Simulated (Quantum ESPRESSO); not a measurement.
# ZnH2 (invented, CdI2 type): deformation potentials from strained cells

Wanted: volume and shear deformation potentials of ZnH2 (invented, CdI2 type), with elastic constants from the same runs. The cell was relaxed beforehand at this level; its volume lies 35.0 % under that of the starting entry.

Program: Quantum ESPRESSO 7.5. Level of theory: DFT PBEsol, scalar-relativistic, plane waves, GBRV ultrasoft pseudopotentials. Results are calculated unless marked as measured.

## (1) Set-up

Symmetry: P-3m1, No. 164, trigonal system. Conventional cell: a = 2.739 Å, b = 2.739 Å, c = 4.262 Å, α = 90.00°, β = 90.00°, γ = 120.00°. Nearest to Zn lie 6 H at 1.86 Å. Nearest to H lie 3 Zn at 1.86 Å. Farther neighbours are not listed.

As a file:

```cif
data_structure
_symmetry_space_group_name_H-M 'P 1'
_symmetry_Int_Tables_number 1
_cell_length_a 2.7388
_cell_length_b 2.7388
_cell_length_c 4.2622
_cell_angle_alpha 90.000
_cell_angle_beta 90.000
_cell_angle_gamma 120.000
_cell_volume 27.69
loop_
_atom_site_label
_atom_site_type_symbol
_atom_site_fract_x
_atom_site_fract_y
_atom_site_fract_z
_atom_site_occupancy
Zn1 Zn 0.00000 0.00000 0.00000 1
H2 H 0.33333 0.66667 0.23108 1
H3 H 0.66667 0.33333 0.76892 1
```

## (2) Ground state

The self-consistent density of the unstrained cell, on which its band runs build.

scf.in reads:

```
 &control
    calculation='scf',
    prefix='x',
    outdir='./tmp',
    pseudo_dir='./pseudo',
    tprnfor=.true.,
    tstress=.true.,
 /
 &system
    ibrav=0,
    nat=3,
    ntyp=2,
    ecutwfc=45.0,
    ecutrho=270.0,
    occupations='fixed',
    nbnd=13,
 /
 &electrons
    conv_thr=1.0d-12,
    mixing_beta=0.7,
    electron_maxstep=100,
 /
ATOMIC_SPECIES
 Zn     65.3800  Zn.upf
 H       1.0080  H.upf
CELL_PARAMETERS angstrom
     2.738822205    0.000000000    0.000000000
    -1.369411103    2.371889606    0.000000000
     0.000000000    0.000000000    4.262202540
ATOMIC_POSITIONS crystal
 Zn     0.000000000   0.000000000   0.000000000
 H      0.333333333   0.666666667   0.231082418
 H      0.666666667   0.333333333   0.768917582
K_POINTS automatic
 9 9 6 0 0 0
```

Run with:

```sh
$ OMP_NUM_THREADS=1 mpirun -n 4 pw.x -nk 4 -in scf.in > scf.out
```

The log of the run:

```text
Program PWSCF v.7.5

     This program is part of the open-source Quantum ESPRESSO suite
     for quantum simulation of materials; please cite
         "P. Giannozzi et al., J. Phys.:Condens. Matter 21 395502 (2009);
         "P. Giannozzi et al., J. Phys.:Condens. Matter 29 465901 (2017);
         "P. Giannozzi et al., J. Chem. Phys. 152 154105 (2020);
     in publications or presentations arising from this work. More details at

     Message from routine setup:
[...]
Total force =     0.000029     Total SCF correction =     0.000000

     Computing stress (Cartesian axis) and pressure

          total   stress  (Ry/bohr**3)                   (kbar)     P=       -3.56
  -0.00002525  -0.00000000   0.00000000           -3.71       -0.00        0.00
  -0.00000000  -0.00002525  -0.00000000           -0.00       -3.71       -0.00
   0.00000000   0.00000000  -0.00002220            0.00        0.00       -3.27

     Writing all to output data dir ./tmp/x.save/ :
     XML data file, charge density, pseudopotentials, collected wavefunctions

   JOB DONE.
[key lines of the parts left out:]
!    total energy              =    -463.48188962 Ry
convergence has been achieved in  11 iterations
```

The job ended after 5.7 s (4 MPI ranks of Intel Xeon Platinum 8375C at 2.90GHz (Ice Lake), shared host; peak memory 0.08 GiB).

This step gave:

```yaml
free_energy: -6305.9924 eV
energy_per_atom: -2101.9975 eV
volume_per_atom: 9.229 Å³
pressure: -0.3563 GPa
gap_on_the_ground_state_mesh: 1.725 eV
```

At this level the gap is 1.72 eV on the k-mesh of the self-consistent run, which can miss the band edges.

## (3) Effective masses

Central differences along 13 directions give the curvature at each extremum. Two step lengths are used, which the caption names.

bands.in reads:

```
 &control
  verbosity = 'high'
    calculation='bands',
    prefix='x',
    outdir='./tmp',
    pseudo_dir='./pseudo',
 /
 &system
  nbnd = 20
    ibrav=0,
    nat=3,
    ntyp=2,
    ecutwfc=45.0,
    ecutrho=270.0,
    occupations='fixed',
 /
 &electrons
  diago_full_acc = .true.
  diago_thr_init = 1.0d-9
    conv_thr=1.0d-12,
    mixing_beta=0.7,
    electron_maxstep=100,
 /
ATOMIC_SPECIES
 Zn     65.3800  Zn.upf
 H       1.0080  H.upf
CELL_PARAMETERS angstrom
     2.738822205    0.000000000    0.000000000
    -1.369411103    2.371889606    0.000000000
     0.000000000    0.000000000    4.262202540
ATOMIC_POSITIONS crystal
 Zn     0.000000000   0.000000000   0.000000000
 H      0.333333333   0.666666667   0.231082418
 H      0.666666667   0.333333333   0.768917582
K_POINTS crystal
 159
   0.333333333  0.333333333  0.000000000 1
   0.350769217  0.324615391  0.000000000 1
   0.333333333  0.348433252  0.000000000 1
   0.333333333  0.333333333  0.027134024 1
   0.345662365  0.337846072  0.000000000 1
   0.345662365  0.316491563  0.000000000 1
   0.345662365  0.327168818  0.019186652 1
   0.345662365  0.327168818 -0.019186652 1
      [... 151 more points cut here ...]
```

Run with:

```sh
$ OMP_NUM_THREADS=1 mpirun -n 4 pw.x -nk 4 -in bands.in > bands.out
```

The log of the run:

```text
[banner, memory and clock lines left out]
Program PWSCF v.7.5

     Atomic positions and unit cell read from directory:
     ./tmp/x.save/

     Message from routine setup:
     using ibrav=0 with symmetry is DISCOURAGED, use correct ibrav instead

     G-vector sticks info

     bravais-lattice index     =            0
     lattice parameter (alat)  =       5.1756  a.u.
     unit-cell volume          =     186.8482 (a.u.)^3
     number of atoms/cell      =            3
     number of atomic types    =            2
     number of electrons       =        22.00
[...]
18.0595  19.9364  31.7781  32.4258

          k = 0.3333 0.5948 0.0000 (   954 PWs)   bands (ev):

[...]
18.0365  19.9408  31.7257  32.4881

          k = 0.3333 0.5774 0.0174 (   954 PWs)   bands (ev):

[...]
17.8799  19.9354  32.1675  32.1675

     [... levels at further points cut ...]
          k = 0.2549 0.3865-0.0201 (   952 PWs)   bands (ev):

  -119.3538 -73.6869 -73.6827 -73.6785  -1.6190  -1.3241  -0.9165  -0.6049
    -0.4435   0.8430   5.8011   9.9214  11.4923  13.2429  16.3928  17.8547
    21.2110  22.8329  27.3264  30.5824

     XML data file, pseudopotentials, collected wavefunctions
```

Wall time 5.5 s (4 MPI ranks); peak memory 0.09 GiB.

This step gave:

| Property | Result |
| --- | --- |
| gap | 1.686 eV |
| least direct gap at the extrema | 3.163 eV |

Principal masses from central differences at 0.008 and 0.03 1/Å; none where several bands meet, where no mass tensor could be fitted or where the gap at the point is too small for a parabola; 0.04 and 0.08 1/Å away from Γ, extrapolated to zero step, since the plane-wave count jumps with k. Band extrema:

| band | point | k1 | k2 | k3 | valleys in the zone | degeneracy | E - E_VBM (eV) | direct gap there (eV) | m1 (m_e) | m2 (m_e) | m3 (m_e) | DOS mass of one valley (m_e) | conductivity mass (m_e) | non-parabolicity (1/eV) |
| --- | --- | --- | --- | --- | --- | --- | --- | --- | --- | --- | --- | --- | --- | --- |
| conduction | K | 0.3333 | 0.3333 | 0 | 2 | 1 | 1.686 | 3.374 | 0.214 | 0.214 | 1.54 | 0.414 | 0.301 | - |
| conduction | (0,0.44,-0.42) | 0 | 0.4405 | -0.418 | 6 | 1 | 2.258 | 3.163 | 0.132 | 0.758 | 1.11 | 0.481 | 0.306 | - |
| valence | Γ-K 0.70 | 0.2348 | 0.2348 | 0 | 6 | 1 | 0 | 3.985 | 0.32 | 0.569 | 1.14 | 0.593 | 0.521 | - |

The refined gap is 1.686 eV, 39 meV under the value on the ground-state mesh, which misses an extremum.

## (4) Ground state of the strained cell: uniform, +1 %

Uniform scaling of the cell gives the volume potentials and the stiffness against it.

The cell differs from the one that the last finished run ended in (a 2.739 → 2.766 Å, b 2.739 → 2.766 Å, c 4.262 → 4.305 Å).

relax.in reads:

```
 &control
    calculation='relax',
    prefix='x',
    outdir='./tmp',
    pseudo_dir='./pseudo',
    tprnfor=.true.,
    tstress=.true.,
    forc_conv_thr=1.5d-04,
    etot_conv_thr=1.0d-06,
    nstep=40,
 /
 &system
    ibrav=0,
    nat=3,
    ntyp=2,
    ecutwfc=45.0,
    ecutrho=270.0,
    occupations='fixed',
    nbnd=13,
 /
 &electrons
    conv_thr=1.0d-10,
    mixing_beta=0.7,
    electron_maxstep=100,
 /
 &ions
 /
ATOMIC_SPECIES
 Zn     65.3800  Zn.upf
 H       1.0080  H.upf
CELL_PARAMETERS angstrom
     2.766210427    0.000000000    0.000000000
    -1.383105214    2.395608502    0.000000000
     0.000000000    0.000000000    4.304824565
ATOMIC_POSITIONS crystal
 Zn     0.000000000   0.000000000   0.000000000
 H      0.333333333   0.666666667   0.231082418
 H      0.666666667   0.333333333   0.768917582
K_POINTS automatic
 9 9 4 0 0 0
```

Run with:

```sh
$ OMP_NUM_THREADS=1 mpirun -n 4 pw.x -nk 4 -in relax.in > relax.out
```

The log of the run:

```text
[banner, memory and clock lines left out]
Program PWSCF v.7.5

     Message from routine setup:
     using ibrav=0 with symmetry is DISCOURAGED, use correct ibrav instead

     G-vector sticks info

     bravais-lattice index     =            0
     lattice parameter (alat)  =       5.2274  a.u.
     unit-cell volume          =     192.5099 (a.u.)^3
     number of atoms/cell      =            3
     number of atomic types    =            2
     number of electrons       =        22.00
[...]
bfgs converged in   7 scf cycles and   6 bfgs steps
     (criteria: energy <  1.0E-06 Ry, force <  1.5E-04 Ry/Bohr)

     End of BFGS Geometry Optimization

     Final energy             =    -463.4816590932 Ry

     File ./tmp/x.bfgs deleted, as requested
Begin final coordinates

ATOMIC_POSITIONS (crystal)
[...]
H                0.3333333330        0.6666666670        0.2258252147
H                0.6666666670        0.3333333330        0.7741747853
End final coordinates

     XML data file, charge density, pseudopotentials, collected wavefunctions
[key lines of the parts left out:]
!    total energy              =    -463.48165909 Ry
convergence has been achieved in   7 iterations
```

Run time: 17 s. Hardware: 4 MPI ranks; peak memory 0.15 GiB.

Relaxation path:

| step | energy less that of the first step (eV) | largest force (eV/Å) |
| --- | --- | --- |
| 1 | 0.0000 | 0.1050 |
| 2 | -0.0004 | 0.0951 |
| 3 | -0.0009 | 0.0841 |
| 4 | -0.0014 | 0.0677 |
| 5 | -0.0020 | 0.0428 |
| 6 | -0.0024 | 0.0054 |
| 7 | -0.0024 | 0.0000 |

The atoms that moved most (Å):

| atom | dx | dy | dz | length |
| --- | --- | --- | --- | --- |
| H3 | 0.000 | 0.000 | 0.023 | 0.023 |
| H2 | 0.000 | 0.000 | -0.023 | 0.023 |

The relaxed structure:

```
Zn H
1.0
     2.76621    0.00000    0.00000
    -1.38311    2.39561    0.00000
     0.00000    0.00000    4.30482
Zn H
1 2
Direct
  0.00000 0.00000 0.00000
  0.33333 0.66667 0.22583
  0.66667 0.33333 0.77417
```

A gap read on the k-mesh alone can miss the band edges.

The relaxation ends 0.8 meV an atom lower, with a largest force of 2.1e-5 eV/Å.

## (5) Strained cell: uniform, +1 %

The levels at the band extrema in this cell.

bands.in reads:

```
 &control
  verbosity = 'high'
    calculation='bands',
    prefix='x',
    outdir='./tmp',
    pseudo_dir='./pseudo',
 /
 &system
  nbnd = 17
    ibrav=0,
    nat=3,
    ntyp=2,
    ecutwfc=45.0,
    ecutrho=270.0,
    occupations='fixed',
 /
 &electrons
  diago_full_acc = .true.
  diago_thr_init = 1.0d-9
    conv_thr=1.0d-10,
    mixing_beta=0.7,
    electron_maxstep=100,
 /
 ATOMIC_SPECIES
 Zn     65.3800  Zn.upf
 H       1.0080  H.upf
CELL_PARAMETERS angstrom
     2.766210427    0.000000000    0.000000000
    -1.383105214    2.395608502    0.000000000
     0.000000000    0.000000000    4.304824565
ATOMIC_POSITIONS crystal
 Zn     0.000000000   0.000000000   0.000000000
 H      0.333333333   0.666666667   0.225825215
 H      0.666666667   0.333333333   0.774174785
K_POINTS crystal
 7
   0.333333333  0.333333333  0.000000000 1
  -0.440545951  0.440545951  0.418046815 1
   0.000000000 -0.440545951  0.418046815 1
  -0.440545951  0.000000000 -0.418046815 1
  -0.469560281  0.234780141  0.000000000 1
  -0.234780141 -0.234780141  0.000000000 1
  -0.234780141  0.469560281  0.000000000 1
```

Run with:

```sh
$ OMP_NUM_THREADS=1 mpirun -n 4 pw.x -nk 4 -in bands.in > bands.out
```

The log of the run:

```text
[banner, memory and clock lines left out]
Program PWSCF v.7.5

     Atomic positions and unit cell read from directory:
     ./tmp/x.save/

     Message from routine setup:
     using ibrav=0 with symmetry is DISCOURAGED, use correct ibrav instead

     G-vector sticks info

     bravais-lattice index     =            0
     lattice parameter (alat)  =       5.2274  a.u.
     unit-cell volume          =     192.5099 (a.u.)^3
     number of atoms/cell      =            3
     number of atomic types    =            2
     number of electrons       =        22.00
[...]
k =-0.4405 0.2543 0.2686 (   980 PWs)   bands (ev):

  -119.6528 -73.9865 -73.9852 -73.9737  -2.2851  -1.4268  -0.8103  -0.7219
[...]
21.2251

          k = 0.0000-0.5087 0.2686 (   980 PWs)   bands (ev):

[...]
21.2251

          k =-0.4405-0.2543-0.2686 (   980 PWs)   bands (ev):

[...]
21.2251

     [... levels at further points cut ...]
          k =-0.2348 0.4067 0.0000 (   978 PWs)   bands (ev):

  -119.6528 -73.9852 -73.9834 -73.9764  -1.8313  -1.6290  -1.1876  -0.9115
    -0.7421   0.6366   5.4707   9.3539  10.9970  13.0196  15.9647  17.0369
    20.7614

     XML data file, pseudopotentials, collected wavefunctions
```

Wall time 2.1 s (4 MPI ranks); peak memory 0.15 GiB; 7.5 s of CPU time.

From the highest filled level of the list; bands 1 to 11 are filled. Levels at the listed points:

| k1 | k2 | k3 | band 9 (eV) | band 10 (eV) | band 11 (eV) | band 12 (eV) | band 13 (eV) | band 14 (eV) |
| --- | --- | --- | --- | --- | --- | --- | --- | --- |
| 0.3333 | 0.3333 | 0 | -6.228 | -1.672 | -1.672 | 1.623 | 7.529 | 7.529 |
| -0.4405 | 0.4405 | 0.418 | -5.946 | -4.691 | -0.8968 | 2.306 | 4.255 | 11.12 |
| 0 | -0.4405 | 0.418 | -5.946 | -4.691 | -0.8968 | 2.306 | 4.255 | 11.12 |
| -0.4405 | 0 | -0.418 | -5.946 | -4.691 | -0.8968 | 2.306 | 4.255 | 11.12 |
| -0.4696 | 0.2348 | 0 | -6.213 | -4.834 | 0 | 3.883 | 5.526 | 7.549 |
| -0.2348 | -0.2348 | 0 | -6.213 | -4.834 | 0 | 3.883 | 5.526 | 7.549 |
| -0.2348 | 0.4696 | 0 | -6.213 | -4.834 | 0 | 3.883 | 5.526 | 7.549 |

## (6) Ground state of the strained cell: uniform, -1 %

The same strain reversed: the difference of the two runs gives the linear term.

The cell differs from the one that the last finished run ended in (a 2.766 → 2.711 Å, b 2.766 → 2.711 Å, c 4.305 → 4.220 Å).

Edit relax.in of step 4 so:

```diff
@@ -31,5 +31,5 @@
 CELL_PARAMETERS angstrom
-     2.766210427    0.000000000    0.000000000
-    -1.383105214    2.395608502    0.000000000
-     0.000000000    0.000000000    4.304824565
+     2.711433983    0.000000000    0.000000000
+    -1.355716992    2.348170710    0.000000000
+     0.000000000    0.000000000    4.219580515
 ATOMIC_POSITIONS crystal
```

Run with:

```sh
$ OMP_NUM_THREADS=1 mpirun -n 4 pw.x -nk 4 -in relax.in > relax.out
```

The log of the run:

```text
[banner, memory and clock lines left out]
Program PWSCF v.7.5

     Message from routine setup:
     using ibrav=0 with symmetry is DISCOURAGED, use correct ibrav instead

     G-vector sticks info

     bravais-lattice index     =            0
     lattice parameter (alat)  =       5.1239  a.u.
     unit-cell volume          =     181.2987 (a.u.)^3
     number of atoms/cell      =            3
     number of atomic types    =            2
     number of electrons       =        22.00
[...]
bfgs converged in   7 scf cycles and   6 bfgs steps
     (criteria: energy <  1.0E-06 Ry, force <  1.5E-04 Ry/Bohr)

     End of BFGS Geometry Optimization

     Final energy             =    -463.4815510015 Ry

     File ./tmp/x.bfgs deleted, as requested
Begin final coordinates

ATOMIC_POSITIONS (crystal)
[...]
H                0.3333333330        0.6666666670        0.2363910340
H                0.6666666670        0.3333333330        0.7636089660
End final coordinates

     XML data file, charge density, pseudopotentials, collected wavefunctions
[key lines of the parts left out:]
!    total energy              =    -463.48155100 Ry
convergence has been achieved in   4 iterations
```

Run time: 12 s. Hardware: 4 MPI ranks; peak memory 0.15 GiB; 47 s of CPU time.

The steps of the relaxation:

| step | energy less that of the first step (eV) | largest force (eV/Å) |
| --- | --- | --- |
| 1 | 0.0000 | 0.1121 |
| 2 | -0.0005 | 0.1004 |
| 3 | -0.0010 | 0.0876 |
| 4 | -0.0016 | 0.0685 |
| 5 | -0.0022 | 0.0400 |
| 6 | -0.0025 | 0.0003 |
| 7 | -0.0025 | 0.0000 |

The atoms that moved most (Å):

| atom | dx | dy | dz | length |
| --- | --- | --- | --- | --- |
| H2 | 0.000 | 0.000 | 0.022 | 0.022 |
| H3 | 0.000 | 0.000 | -0.022 | 0.022 |

The relaxed structure:

```cif
data_structure
_symmetry_space_group_name_H-M 'P 1'
_symmetry_Int_Tables_number 1
_cell_length_a 2.7114
_cell_length_b 2.7114
_cell_length_c 4.2196
_cell_angle_alpha 90.000
_cell_angle_beta 90.000
_cell_angle_gamma 120.000
_cell_volume 26.87
loop_
_atom_site_label
_atom_site_type_symbol
_atom_site_fract_x
_atom_site_fract_y
_atom_site_fract_z
_atom_site_occupancy
Zn1 Zn 0.00000 0.00000 0.00000 1
H2 H 0.33333 0.66667 0.23639 1
H3 H 0.66667 0.33333 0.76361 1
```

From the first step to the last the energy fell by 0.003 eV, and the largest move was 0.022 Å (H2 and 1 other atom alike).

## (7) Strained cell: uniform, -1 %

Edit bands.in of step 5 so:

```diff
@@ -27,9 +27,9 @@
 CELL_PARAMETERS angstrom
-     2.766210427    0.000000000    0.000000000
-    -1.383105214    2.395608502    0.000000000
-     0.000000000    0.000000000    4.304824565
+     2.711433983    0.000000000    0.000000000
+    -1.355716992    2.348170710    0.000000000
+     0.000000000    0.000000000    4.219580515
 ATOMIC_POSITIONS crystal
  Zn     0.000000000   0.000000000   0.000000000
- H      0.333333333   0.666666667   0.225825215
- H      0.666666667   0.333333333   0.774174785
+ H      0.333333333   0.666666667   0.236391034
+ H      0.666666667   0.333333333   0.763608966
 K_POINTS crystal
```

Run with:

```sh
$ OMP_NUM_THREADS=1 mpirun -n 4 pw.x -nk 4 -in bands.in > bands.out
```

The log of the run:

```text
[banner, memory and clock lines left out]
Program PWSCF v.7.5

     Atomic positions and unit cell read from directory:
     ./tmp/x.save/

     Message from routine setup:
     using ibrav=0 with symmetry is DISCOURAGED, use correct ibrav instead

     G-vector sticks info

     bravais-lattice index     =            0
     lattice parameter (alat)  =       5.1239  a.u.
     unit-cell volume          =     181.2987 (a.u.)^3
     number of atoms/cell      =            3
     number of atomic types    =            2
     number of electrons       =        22.00
[...]
k =-0.4405 0.2543 0.2686 (   916 PWs)   bands (ev):

  -119.0432 -73.3832 -73.3684 -73.3664  -1.7779  -0.8991  -0.1870  -0.0955
[...]
22.3786

          k = 0.0000-0.5087 0.2686 (   916 PWs)   bands (ev):

[...]
22.3786

          k =-0.4405-0.2543-0.2686 (   916 PWs)   bands (ev):

[...]
22.3786

     [... levels at further points cut ...]
          k =-0.2348 0.4067 0.0000 (   927 PWs)   bands (ev):

  -119.0433 -73.3792 -73.3700 -73.3686  -1.2890  -1.0911  -0.6252  -0.3069
    -0.1334   1.2623   6.2301  10.3172  11.8183  13.5819  16.9801  18.0928
    21.6930

     XML data file, pseudopotentials, collected wavefunctions
```

Wall time 2 s (4 MPI ranks); peak memory 0.15 GiB.

From the highest filled level of the list; bands 1 to 11 are filled. Levels at the listed points:

| k1 | k2 | k3 | band 9 (eV) | band 10 (eV) | band 11 (eV) | band 12 (eV) | band 13 (eV) | band 14 (eV) |
| --- | --- | --- | --- | --- | --- | --- | --- | --- |
| 0.3333 | 0.3333 | 0 | -6.366 | -1.707 | -1.707 | 1.747 | 7.545 | 7.545 |
| -0.4405 | 0.4405 | 0.418 | -6.05 | -4.831 | -0.9183 | 2.21 | 4.126 | 11.57 |
| 0 | -0.4405 | 0.418 | -6.05 | -4.831 | -0.9183 | 2.21 | 4.126 | 11.57 |
| -0.4405 | 0 | -0.418 | -6.05 | -4.831 | -0.9183 | 2.21 | 4.126 | 11.57 |
| -0.4696 | 0.2348 | 0 | -6.364 | -4.968 | 0 | 4.087 | 5.588 | 7.352 |
| -0.2348 | -0.2348 | 0 | -6.364 | -4.968 | 0 | 4.087 | 5.588 | 7.352 |
| -0.2348 | 0.4696 | 0 | -6.364 | -4.968 | 0 | 4.087 | 5.588 | 7.352 |

(Part 1 of 3 ends here.)

[Launcher and loader lines and one remark on files are left out of these logs.]

[Logs are printed without paths, hosts, clocks, repeated set-up lines and the standing remarks that a program may print on its own settings, such as how far it seeks lower states.]

[Hosts, paths, dates, database ids (printed as entryN), source tags and the programs' standing remarks are cut or masked in the printed files.]
